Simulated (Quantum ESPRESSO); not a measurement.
# Bands by layer and vacuum level of an H-terminated C(111) film of 8 planes, part 3 of 4

Wanted: the bands by layer, the work function or ionisation potential, and valence spectra of an H-terminated C(111) film of 8 planes.

Quantum ESPRESSO 7.5; DFT, PBEsol, plane waves, ultrasoft GBRV pseudopotentials, scalar-relativistic.

So far, gap on the k-mesh (eV): step 2 (relaxing the atoms) 2.86; step 3 (self-consistent run) 2.86.

### Step 5. Bands by layer

The bands are solved at chosen points on the fixed potential, and their plane-wave coefficients give each state's share by layer.

bands.in reads:

```
&control
  calculation = 'bands'
  prefix = 'pes'
  outdir = './tmp'
  pseudo_dir = './pp'
  verbosity = 'high'
/
&system
  ibrav = 0
  nat = 10
  ntyp = 2
  ecutwfc = 40.0
  ecutrho = 200.0
  occupations = 'smearing'
  nbnd = 27
  smearing = 'fd'
  degauss = 0.00147
/
&electrons
  conv_thr = 6e-08
  mixing_beta = 0.3
  electron_maxstep = 120
  mixing_mode = 'local-TF'
  diago_full_acc = .true.
/
ATOMIC_SPECIES
H 1.0080 h_pbesol_v1.4.uspp.F.UPF
C 12.0110 c_pbesol_v1.2.uspp.F.UPF
CELL_PARAMETERS angstrom
 2.522250140 0.000000000 0.000000000
 1.261125070 2.184331680 0.000000000
 0.000000000 0.000000000 22.913078700
ATOMIC_POSITIONS crystal
H 0.000000000 0.000000000 0.693526170
C 0.000000000 0.000000000 0.644756310
C 0.666666670 0.666666670 0.623629210
C 0.666666670 0.666666670 0.556174480
C 0.333333330 0.333333330 0.533704690
C 0.333333330 0.333333330 0.466295310
C 0.000000000 0.000000000 0.443825520
C 0.000000000 0.000000000 0.376370790
C 0.666666670 0.666666670 0.355243690
H 0.666666670 0.666666670 0.306473830
K_POINTS crystal
48
 -0.33333333 0.33333333 0.00000000 1
 -0.36666667 0.31666667 0.00000000 1
 -0.40000000 0.30000000 0.00000000 1
 -0.43333333 0.28333333 0.00000000 1
 -0.46666667 0.26666667 0.00000000 1
 0.50000000 0.25000000 0.00000000 1
 ! [... 40 more points ...]
 -0.36666667 0.26666667 0.00000000 1
 -0.35000000 0.30000000 0.00000000 1
```

Started as:

```
$ OMP_NUM_THREADS=1 mpirun -n 4 pw.x -nk 4 -in bands.in > bands.out
```

Log:

```text
[banner, memory and clock lines left out]
Program PWSCF v.7.5 starts

          URL

     Atomic positions and unit cell read from directory:
     ./tmp/pes.save/

     Message from routine setup:
     using ibrav=0 with symmetry is DISCOURAGED, use correct ibrav instead

     G-vector sticks info

     bravais-lattice index     =            0
     lattice parameter (alat)  =       4.7664  a.u.
     unit-cell volume          =     851.8964 (a.u.)^3
     number of atoms/cell      =           10
     number of atomic types    =            2
     number of electrons       =        34.00
     number of Kohn-Sham states=           27
     kinetic-energy cutoff     =      40.0000  Ry
     charge density cutoff     =     200.0000  Ry
     Exchange-correlation= SLA  PW   PSX  PSC
                           (   1   4  10   8   0   0   0)

     celldm(1)=   4.766362  celldm(2)=   0.000000  celldm(3)=   0.000000
     celldm(4)=   0.000000  celldm(5)=   0.000000  celldm(6)=   0.000000

     crystal axes: (cart. coord. in units of alat)
               a(1) = (   1.000000   0.000000   0.000000 )
               a(2) = (   0.500000   0.866025   0.000000 )
               a(3) = (   0.000000   0.000000   9.084380 )

     reciprocal axes: (cart. coord. in units 2 pi/alat)
               b(1) = (  1.000000 -0.577351  0.000000 )
               b(2) = (  0.000000  1.154701  0.000000 )
               b(3) = (  0.000000  0.000000  0.110079 )

     PseudoPot. # 1 for H  read from file:
     ./pp/h_pbesol_v1.4.uspp.F.UPF
     Pseudo is Ultrasoft, Zval =  1.0
     Generated by new atomic code, or converted to UPF format
     Using radial grid of  615 points,  2 beta functions with:
                l(1) =   0
                l(2) =   0
     Q(r) pseudized with  8 coefficients,  rinner =    0.700

     PseudoPot. # 2 for C  read from file:
     ./pp/c_pbesol_v1.2.uspp.F.UPF
     Pseudo is Ultrasoft + core correction, Zval =  4.0
     Generated by new atomic code, or converted to UPF format
     Using radial grid of  721 points,  4 beta functions with:
                l(1) =   0
                l(2) =   0
                l(3) =   1
                l(4) =   1
     Q(r) pseudized with  8 coefficients,  rinner =    1.100   1.100   1.100

     atomic species   valence    mass     pseudopotential
     H                 1.00     1.00800     H ( 1.00)
     C                 4.00    12.01100     C ( 1.00)

     12 Sym. Ops., with inversion, found ( 6 have fractional translation)

                                    s                        frac. trans.

      isym =  1     identity

 cryst.   s( 1) = (     1          0          0      )
                  (     0          1          0      )
                  (     0          0          1      )

 cart.    s( 1) = (  1.0000000  0.0000000  0.0000000 )
                  (  0.0000000  1.0000000  0.0000000 )
                  (  0.0000000  0.0000000  1.0000000 )

      isym =  2     180 deg rotation - cart. axis [1,0,0]

 cryst.   s( 2) = (     1          0          0      )    f =(  0.3333333 )
                  (     1         -1          0      )       (  0.3333333 )
                  (     0          0         -1      )       (  0.0000000 )

 cart.    s( 2) = (  1.0000000  0.0000000  0.0000000 )    f =(  0.5000000 )
                  (  0.0000000 -1.0000000  0.0000000 )       (  0.2886750 )
                  (  0.0000000  0.0000000 -1.0000000 )       (  0.0000000 )

      isym =  3     120 deg rotation - cryst. axis [0,0,1]

 cryst.   s( 3) = (    -1          1          0      )
                  (    -1          0          0      )
                  (     0          0          1      )

 cart.    s( 3) = ( -0.5000000 -0.8660258  0.0000000 )
                  (  0.8660250 -0.5000000  0.0000000 )
                  (  0.0000000  0.0000000  1.0000000 )

      isym =  4     120 deg rotation - cryst. axis [0,0,-1]

 cryst.   s( 4) = (     0         -1          0      )
                  (     1         -1          0      )
                  (     0          0          1      )

 cart.    s( 4) = ( -0.5000000  0.8660258  0.0000000 )
                  ( -0.8660250 -0.5000000  0.0000000 )
                  (  0.0000000  0.0000000  1.0000000 )

      isym =  5     180 deg rotation - cryst. axis [0,1,0]

 cryst.   s( 5) = (     0         -1          0      )    f =(  0.3333333 )
                  (    -1          0          0      )       (  0.3333333 )
                  (     0          0         -1      )       (  0.0000000 )

 cart.    s( 5) = ( -0.5000000 -0.8660258  0.0000000 )    f =(  0.5000000 )
                  ( -0.8660250  0.5000000  0.0000000 )       (  0.2886750 )
                  (  0.0000000  0.0000000 -1.0000000 )       (  0.0000000 )

      isym =  6     180 deg rotation - cryst. axis [1,1,0]

 cryst.   s( 6) = (    -1          1          0      )    f =(  0.3333333 )
                  (     0          1          0      )       (  0.3333333 )
                  (     0          0         -1      )       (  0.0000000 )

 cart.    s( 6) = ( -0.5000000  0.8660258  0.0000000 )    f =(  0.5000000 )
                  (  0.8660250  0.5000000  0.0000000 )       (  0.2886750 )
                  (  0.0000000  0.0000000 -1.0000000 )       (  0.0000000 )

      isym =  7     inversion

 cryst.   s( 7) = (    -1          0          0      )    f =(  0.3333333 )
                  (     0         -1          0      )       (  0.3333333 )
                  (     0          0         -1      )       (  0.0000000 )

 cart.    s( 7) = ( -1.0000000  0.0000000  0.0000000 )    f =(  0.5000000 )
                  (  0.0000000 -1.0000000  0.0000000 )       (  0.2886750 )
                  (  0.0000000  0.0000000 -1.0000000 )       (  0.0000000 )

      isym =  8     inv. 180 deg rotation - cart. axis [1,0,0]

 cryst.   s( 8) = (    -1          0          0      )
                  (    -1          1          0      )
                  (     0          0          1      )

 cart.    s( 8) = ( -1.0000000  0.0000000  0.0000000 )
                  (  0.0000000  1.0000000  0.0000000 )
                  (  0.0000000  0.0000000  1.0000000 )

      isym =  9     inv. 120 deg rotation - cryst. axis [0,0,1]

 cryst.   s( 9) = (     1         -1          0      )    f =(  0.3333333 )
                  (     1          0          0      )       (  0.3333333 )
                  (     0          0         -1      )       (  0.0000000 )

 cart.    s( 9) = (  0.5000000  0.8660258  0.0000000 )    f =(  0.5000000 )
                  ( -0.8660250  0.5000000  0.0000000 )       (  0.2886750 )
                  (  0.0000000  0.0000000 -1.0000000 )       (  0.0000000 )

      isym = 10     inv. 120 deg rotation - cryst. axis [0,0,-1]

[...]
Dynamical RAM for           local pot:       0.00 MB

     Dynamical RAM for          nlocal pot:       3.78 MB

     Dynamical RAM for                qrad:       0.65 MB

     Dynamical RAM for          rho,v,vnew:       4.51 MB

     Dynamical RAM for           G-vectors:       2.56 MB

     Dynamical RAM for          h,s,v(r/c):       0.13 MB

     Dynamical RAM for          <psi|beta>:       0.03 MB

     Dynamical RAM for                 psi:       3.00 MB

     Dynamical RAM for                hpsi:       3.00 MB

     Dynamical RAM for                spsi:       3.00 MB

     Dynamical RAM for      wfcinit/wfcrot:       3.02 MB

     Dynamical RAM for           addusdens:       8.41 MB

     The potential is recalculated from file :
     ./tmp/pes.save/charge-density

     negative rho (up, down):  1.534E-04 0.000E+00
     Starting wfcs are   34 randomized atomic wfcs

     Band Structure Calculation
     Davidson diagonalization with overlap

     Computing kpt #:     1  of    12 on this pool

     Computing kpt #:     2  of    12 on this pool

     Computing kpt #:     3  of    12 on this pool

     Computing kpt #:     4  of    12 on this pool

     Computing kpt #:     5  of    12 on this pool

     Computing kpt #:     6  of    12 on this pool

     Computing kpt #:     7  of    12 on this pool

     Computing kpt #:     8  of    12 on this pool

     Computing kpt #:     9  of    12 on this pool

     Computing kpt #:    10  of    12 on this pool

     Computing kpt #:    11  of    12 on this pool

     Computing kpt #:    12  of    12 on this pool

     ethr =  1.76E-10,  avg # of iterations = 46.4

     End of band structure calculation

          k =-0.3333 0.5774 0.0000 (  3633 PWs)   bands (ev):

   -11.0624 -11.0269 -11.0269  -9.7448  -9.7448  -8.5312  -8.1434  -8.1434
    -6.3679  -5.8688  -5.8688  -5.4274  -2.8643  -2.8643  -2.3940  -2.0773
    -2.0773   9.2192   9.9491   9.9491  10.1449  11.9427  11.9427  13.2290
    13.4090  13.4090  15.3668

          k =-0.3667 0.5774 0.0000 (  3649 PWs)   bands (ev):

   -11.5167 -11.0717 -10.7709  -9.7888  -9.6383  -8.4716  -8.3797  -7.8881
    -6.2668  -6.1552  -5.5883  -5.2591  -3.2230  -2.6011  -2.3409  -2.2923
    -1.8327   9.2265   9.6577  10.1197  10.3242  11.6292  12.1563  13.0909
    13.2898  13.6047  14.9672

          k =-0.4000 0.5774 0.0000 (  3657 PWs)   bands (ev):

   -12.0821 -11.4079 -10.6185  -9.6766  -9.5571  -8.4289  -8.4150  -7.6186
    -6.2699  -6.0251  -5.2484  -4.9624  -3.6500  -2.5396  -2.3228  -2.2744
    -1.5378   9.2850   9.3562  10.2066  10.6174  11.3247  12.1116  12.8833
    13.2738  13.7021  14.5097

          k =-0.4333 0.5774 0.0000 (  3655 PWs)   bands (ev):

   -12.6735 -11.9006 -10.7594  -9.5533  -9.3878  -8.4525  -8.1841  -7.2779
    -6.1330  -5.7145  -4.8652  -4.6226  -4.0671  -2.7869  -2.2338  -2.0534
    -1.2173   9.1125   9.4128  10.0178  10.9686  11.2994  11.6120  12.8648
    13.0744  13.6472  13.8119

          k =-0.4667 0.5774 0.0000 (  3655 PWs)   bands (ev):

   -13.2631 -12.4416 -11.1414  -9.6629  -9.0634  -8.3135  -7.8038  -6.8592
    -5.8353  -5.4143  -4.4570  -4.3923  -4.2783  -3.0091  -2.2249  -1.7903
    -0.8840   8.9325   9.5590   9.6761  11.0072  11.3732  11.4957  12.3049
    12.7464  13.4278  13.5000

          k = 0.5000 0.0000 0.0000 (  3645 PWs)   bands (ev):

   -13.8367 -12.9872 -11.6112  -9.9966  -8.6727  -7.9610  -7.3499  -6.3844
[...]
11.9811  12.8590  13.5009

          k = 0.4667-0.0000 0.0000 (  3633 PWs)   bands (ev):

[...]
12.1801  12.2945  12.9785

          k = 0.4333 0.0000 0.0000 (  3639 PWs)   bands (ev):

[...]
12.2137  12.3027  12.6463

          k = 0.4000-0.0000 0.0000 (  3633 PWs)   bands (ev):

[...]
11.6897  12.4008  12.5369

          k = 0.3667-0.0000 0.0000 (  3633 PWs)   bands (ev):

[...]
11.1641  12.2864  12.3836

          k = 0.3333 0.0000 0.0000 (  3639 PWs)   bands (ev):

[...]
11.0149  12.0353  12.1700

          k = 0.3000-0.0000 0.0000 (  3627 PWs)   bands (ev):

[...]
10.8828  11.6661  11.7951

          k = 0.2667-0.0000 0.0000 (  3623 PWs)   bands (ev):

[...]
10.7307  11.3172  11.4092

          k = 0.2333 0.0000 0.0000 (  3609 PWs)   bands (ev):

[...]
10.5756  11.0288  11.0369

          k = 0.2000-0.0000 0.0000 (  3625 PWs)   bands (ev):

[...]
10.4050  10.6986  10.8167

          k = 0.1667-0.0000 0.0000 (  3625 PWs)   bands (ev):

[...]
10.2188  10.4279  10.6226

          k = 0.1333 0.0000 0.0000 (  3651 PWs)   bands (ev):

[...]
k = 0.1000-0.0000 0.0000 (  3651 PWs)   bands (ev):

[...]
k = 0.0667-0.0000 0.0000 (  3641 PWs)   bands (ev):

[...]
k = 0.0333 0.0000 0.0000 (  3649 PWs)   bands (ev):

[...]
k = 0.0000 0.0000 0.0000 (  3651 PWs)   bands (ev):

[...]
k = 0.0278-0.0160 0.0000 (  3657 PWs)   bands (ev):

[...]
k = 0.0556-0.0321 0.0000 (  3643 PWs)   bands (ev):

[...]
k = 0.0833-0.0481 0.0000 (  3653 PWs)   bands (ev):

[...]
k = 0.1111-0.0642 0.0000 (  3639 PWs)   bands (ev):

[...]
k = 0.1389-0.0802 0.0000 (  3627 PWs)   bands (ev):

[...]
k = 0.1667-0.0962 0.0000 (  3622 PWs)   bands (ev):

[...]
k = 0.1944-0.1123 0.0000 (  3608 PWs)   bands (ev):

[...]
k = 0.3056-0.1764 0.0000 (  3624 PWs)   bands (ev):

[...]
k = 0.3333-0.1925 0.0000 (  3644 PWs)   bands (ev):

[...]
k = 0.3611-0.2085 0.0000 (  3640 PWs)   bands (ev):

[...]
k = 0.3889-0.2245 0.0000 (  3640 PWs)   bands (ev):

[...]
k = 0.4167-0.2406 0.0000 (  3644 PWs)   bands (ev):

[...]
k = 0.4444-0.2566 0.0000 (  3670 PWs)   bands (ev):

[...]
k = 0.4722-0.2726 0.0000 (  3666 PWs)   bands (ev):

[...]
k = 0.5000-0.2887 0.0000 (  3664 PWs)   bands (ev):

[...]
k =-0.4833 0.3175 0.0000 (  3670 PWs)   bands (ev):

[...]
k =-0.4667 0.3464 0.0000 (  3662 PWs)   bands (ev):

[...]
11.2983  11.8381  12.2451

          k =-0.4500 0.3753 0.0000 (  3654 PWs)   bands (ev):

[...]
11.6077  11.9975  12.3514

          k =-0.4333 0.4041 0.0000 (  3650 PWs)   bands (ev):

[...]
11.5764  12.2199  12.4974

          k =-0.4167 0.4330 0.0000 (  3646 PWs)   bands (ev):

[...]
12.1483  12.4887  12.6688

          k =-0.4000 0.4619 0.0000 (  3664 PWs)   bands (ev):

[...]
12.4653  12.8612  12.9453

          k =-0.3833 0.4907 0.0000 (  3663 PWs)   bands (ev):

[...]
-6.0176  -5.6753  -5.3230  -3.9739  -3.5123  -3.1497  -2.5712  -1.6155
    -1.4601   8.8734   9.7259  10.2514  10.5931  11.6826  12.0717  12.3667
    12.9928  13.2809  13.5451

          k =-0.3667 0.5196 0.0000 (  3675 PWs)   bands (ev):

   -11.6252 -11.4234 -10.8472  -9.8511  -9.5431  -8.7111  -8.1091  -7.8474
    -6.1487  -5.8380  -5.8309  -4.5686  -3.3381  -2.9576  -2.4748  -1.8011
    -1.7406   9.0610   9.7832   9.9838  10.5736  11.8093  11.8756  12.7336
    13.3038  13.7672  14.2515

          k =-0.3500 0.5485 0.0000 (  3639 PWs)   bands (ev):

   -11.3431 -11.1931 -10.8015  -9.7283  -9.7264  -8.4926  -8.3307  -7.9339
    -6.2461  -6.0545  -5.8190  -5.1299  -3.1135  -2.8009  -2.3647  -2.1165
    -1.8928   9.1903   9.8687   9.8836  10.3745  11.7783  12.0110  13.0586
    13.4642  13.4905  14.9230

     XML data file, pseudopotentials, collected wavefunctions

                                        0.00s GPU  (     734 calls)
```

It took 17 s on 4 MPI ranks of Arm Neoverse V2, shared host.

A(k,E), total over k along the path and E. Zero: valence-band maximum.

Ten even steps from '_' (0.0 eV⁻¹) to '@' (4.7 eV⁻¹), each cell a mean:
```
--++++..::******----++==--==**++--..::::----++**--++--::--::
..::--++..__====++##**##%%@@==::..==++++----..__::::__::--::
______..==....::--....::::::::--++--==::==####++++----..____
__________==..::..--::______::--::------::__--++--__________
____________++..::....------....--..--++--::..______________
______________++--::----------::..++::______________________
________________--**..______..==**..________________________
__________________..++**++****::____________________________
____________________________________________________________
____________________________________________________________
____________________________________________________________
____________________________________________________________
______________________==**==________________________________
__________________::++--..::==--____________________________
______________::--==++@@@@@@%%++**..________________________
__________..--..::==++==**++====--++++______________________
________..::____====++**##**++----::::**--__________________
______::..__..====++++--__::++++--..--..--******++..________
____......--==******++......==**@@**--==--..____::++--______
__::..--::..++--====::......::----++------++==--::..--++..__
**--++::::====----..__________::::::==::--------====____++**
**##::::==::------______________--::::++--::--::::::++----++
```
Columns: k along the path (Å⁻¹) from 0 to 3.93; rows upwards: E (eV) from -5.32 to 7.22.

[end of part 3 of 4]

[Logs are printed without paths, hosts, clocks, repeated set-up lines and the standing remarks that a program may print on its own settings, such as how far it seeks lower states.]

[Hosts, paths, dates, database ids (printed as entryN), source tags and the programs' standing remarks are cut or masked in the printed files.]

[Maps of the electrostatic potential energy from the unnamed code leave out the sawtooth potential of an applied field or a dipole correction, so their vacuum need not be flat; work functions include it.]
